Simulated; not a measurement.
# What MgBiS3 (built on the sites of a database entry of BaBiO3) distorts into, part 3 of 3

Aim: this structure of MgBiS3 (built on the sites of a database entry of BaBiO3) is to be tested for unstable modes, and one is followed downhill.

DFT RPBE, scalar-relativistic, plane waves, PAW.

So far. Step 5 (Energy along the mode, all amplitudes (two of the runs …): The lowest of the steps tried is the last one, at 0.6 Å, 155 meV/atom below the parent; the bottom of the well need not coincide with a step. Step 7 (The new phase in its own primitive cell): The largest force component left is 0.83 meV/Å and the pressure is -0.001 GPa, within the tolerances set. The cell now holds 34.42 Å³/atom. The relaxed cell has a = 5.041, c = 6.772 Å (conventional setting).

The structure was built from a prototype and need not be the compound's stable phase.

## Step 8: Modes of the new phase, k-mesh 8×8×6

A relaxed structure may still be a saddle point, so its zone-centre modes are computed. No field response is asked, since the mesh shows no gap.

input.yaml

```yaml
crystal:
  lattice:
    - [5.0406778938, 0.0, 0.0]
    - [0.0, 5.0406778938, 0.0]
    - [0.0, 0.0, 6.7723587804]
  atoms:
    - { symbol: Mg, position: [0.5, 0.5, 0.8035636068] }
    - { symbol: Bi, position: [0.0, 0.0, 0.0523606141] }
    - { symbol: S, position: [0.0, 0.0, 0.4037855813] }
    - { symbol: S, position: [0.5, 0.0, 0.8791037584] }
    - { symbol: S, position: [0.0, 0.5, 0.8791037584] }
kpoints:
  mp_grid: { grid: [8, 8, 6] }
hamiltonian:
  xc: rpbe
scf:
  occupations: { method: methfessel_paxton, width: 0.2 }
output:
  eigenvalues: true
phonons:
  method: dfpt
```

Run with:

```
$ dft run input.yaml --threads 8 --pin off --max-ram 14336MiB --backend cpu --events-out ev --progress --plain --runs-dir out
```

Numbers of over 12 decimals in the logs are rounded to 6 here.

Output:

```text
zone centre: on kpoints.mp_grid the ground state, and the responses unless they are solved on pairs of k-points, stand on 100 of the mesh's 384 k-points, reduced under 4 symmetry operations, with k and −k counted as one. Each operation leaves every solved displacement unchanged or reverses it
[...]
Crystal: 5 atoms, lattice volume = 172.075 Å³
Basis set: ecut = 420 eV, 3371 PW (Γ), exchange–correlation on 72×72×96 points (8 copies of the dense FFT grid, shifted against one another)
Bands: 27, of which v1, the nominal top of the filled ones, is band 22 counted from 1 (21 counted from 0)
Symmetry: 8 space group operations
k-points: 100 of 384 (irreducible under 4 space group operations, time reversal used)
[...]
SCF iter   1: F=—  HF=-17057.087977 eV  |F-HF|=—  |Δ(HF+E_count)|=         —  Δρ=6.35e-3  dr2=7.61e-2  ethr=1.77e-3  ⟨swp⟩=6.8  Hψ=12826  notcnv=0
[...]
SCF iter  12: F=-17057.067089 eV  HF=-17057.067089 eV  |F-HF|=1.09e-11  |Δ(HF+E_count)|=  5.82e-11  S|Δr|=    0.00e0  Δρ=5.02e-8  dr2=4.87e-12  ethr=1.00e-12  ⟨swp⟩=11.5  Hψ=16596  notcnv=0
SCF 1 converged in 12 iterations: F = -17057.067089 eV  dr2 = 4.87e-12
[...]
DFPT response loops at Γ: preconditioner auto → none (partly filled bands, converged f_vac=0.217); β = 0.50; Broyden in place of MSR1
SCF converged after 12 iterations
[...]
Free energy (F): -17057.067089 eV
[...]
Internal energy: -17057.082548 eV  (E = F + TS)
E sigma→0 (E₀):  -17057.070953 eV
Entropy (-TS):   0.015460 eV (3.092 meV/atom)
Fermi energy:    2.724559 eV
[...]
--- Band table (eV; the first three rows and the last of 100) ---
  k-point 0: bands = [... 18 lower, 0.9781, 1.4681, 2.4971, 2.4971, 4.5596, 5.9197, 5.9197, 6.9302, ... 1 higher]
  k-point 1: bands = [... 18 lower, 1.0968, 1.4638, 2.4510, 2.4510, 4.6224, 6.0410, 6.0410, 6.9024, ... 1 higher]
  k-point 2: bands = [... 18 lower, 1.2786, 1.4552, 2.3643, 2.3643, 4.7481, 6.2951, 6.2951, 6.7663, ... 1 higher]
  k-point 99: bands = [... 18 lower, 1.8534, 2.4446, 2.4446, 2.6973, 5.3150, 5.3150, 5.7272, 7.8521, ... 1 higher]
--- Phonons (Γ-DFPT): 9 representative perturbations + reference, on 100 of 384 k-points (Σ response iterations 27) ---
  k mesh reduced under 4 symmetry operations, with k and −k counted as one. Each operation leaves every solved displacement unchanged or reverses it
  ASR residual: 1.511e-4 → 0.000e0 eV/Å²; symmetrization residual: 9.944e-6 eV/Å²
  ASR residual per site (eV/Å²): 8.83e-5 2.96e-5 1.51e-4 8.53e-5 8.53e-5
[...]
non-analytic LO–TO correction: not included (Born effective charges unavailable; polar crystals: no LO–TO splitting at Γ)
```

Elapsed: 38 s, on 8 threads of Intel Xeon Platinum 8488C (Sapphire Rapids), shared host; peak memory 1.9 GiB; 4.5 min of CPU time.

Numbers from this step:

| Quantity | Value |
| --- | --- |
| sum-rule residual before enforcement | 1.51e-4 eV/Å² |
| point group | 4mm |
| highest optical mode at the zone centre (no LO-TO term) | 404.9 cm⁻¹ |
| lowest optical zone-centre mode | 32.63 cm⁻¹ |

Patterns of degenerate modes are one choice out of their space. Modes at Γ, with each element's share of the kinetic energy:

```
mode  frequency (cm⁻¹)  symmetry  Mg %  Bi %  S %
   1               0.0  acoustic     7    63   29
   2               0.0  acoustic     7    63   29
   3               0.0  acoustic     7    63   29
   4              32.6         E     7     0   93
   5              32.6         E     7     0   93
   6              95.9         E    30    32   38
   7              95.9         E    30    32   38
   8             107.7        B1     0     0  100
   9             114.2        A1    66    14   20
  10             172.0        A1    25     6   69
  11             198.2         E    19     4   77
  12             198.2         E    19     4   77
  13             291.2         E    37     0   63
  14             291.2         E    37     0   63
  15             404.9        A1     1    17   82
```

Displacements in mode 5 (32.6 cm⁻¹), the largest set to 1:
```
Mg1 -0.33  0.00  0.00
Bi2 -0.02  0.00  0.00
S3   1.00  0.00  0.00
S4  -0.28  0.00  0.00
S5  -0.32  0.00  0.00
```

Displacements in mode 11 (198.2 cm⁻¹), the largest set to 1:
```
Mg1 -0.58  0.00  0.00
Bi2 -0.09  0.00  0.00
S3   0.10  0.00  0.00
S4   1.00  0.00  0.00
S5  -0.06  0.00  0.00
```

Before it was imposed, the acoustic sum rule was missed by 1.5e-4 eV/Å². Small misses are needed for a sound result but don't prove that mesh and cutoff are converged. The lowest optical mode is real, 32.6 cm⁻¹.

## Step 9: Results

- unstable mode of the parent: q = (0, 0, 0), 193i cm⁻¹
- depth at the lowest point sampled: 155 meV/atom
- largest atomic shift at that point: 0.6 Å
- space group reached (within 0.01 Å): P4mm
- energy gained over the parent (first relaxation, on the mesh of the frozen mode): 565 meV/atom
- volume per atom, phase reached: 34.4 Å³
- lowest optical zone-centre mode, phase reached: 32.6 cm⁻¹
- highest optical mode at the zone centre (no LO-TO term), phase reached: 405 cm⁻¹

In words: Along this mode the structure falls into P4mm, 565 meV/atom below the parent. At the parent's cell the well is 154.8 meV/atom deep on the steps tried, with its lowest point at a shift of 0.6 Å. That is the last step tried, so the steps alone don't bracket the bottom of the well. Relaxing atoms and cell changes the gain by +410.49 meV/atom against the lowest step (energies at zero smearing). Most of the total comes from this relaxation. The new phase has no imaginary mode at the zone centre of its cell; other wavevectors were not checked. Of the 6 patterns followed to their end from this parent, this one ends 139 meV/atom above the lowest, Amm2. Each path keeps the symmetry of its pattern, so a lower phase may lie along a pattern not tried. With no gap, or one that is small against the smearing, the frequencies hang on the k mesh and the smearing, most of all near Kohn anomalies. The phonon runs are without spin polarisation, although the cell has an odd electron count. Spin-orbit coupling is left out, which can matter for the heavy elements here. The starting cell was built on a prototype and not taken from a measurement, so the phase need not exist.

[Logs are printed without paths, hosts, clocks, repeated set-up lines and the standing remarks that a program may print on its own settings, such as how far it seeks lower states.]

[Hosts, paths, dates, database ids (printed as entryN), source tags and the programs' standing remarks are cut or masked in the printed files.]
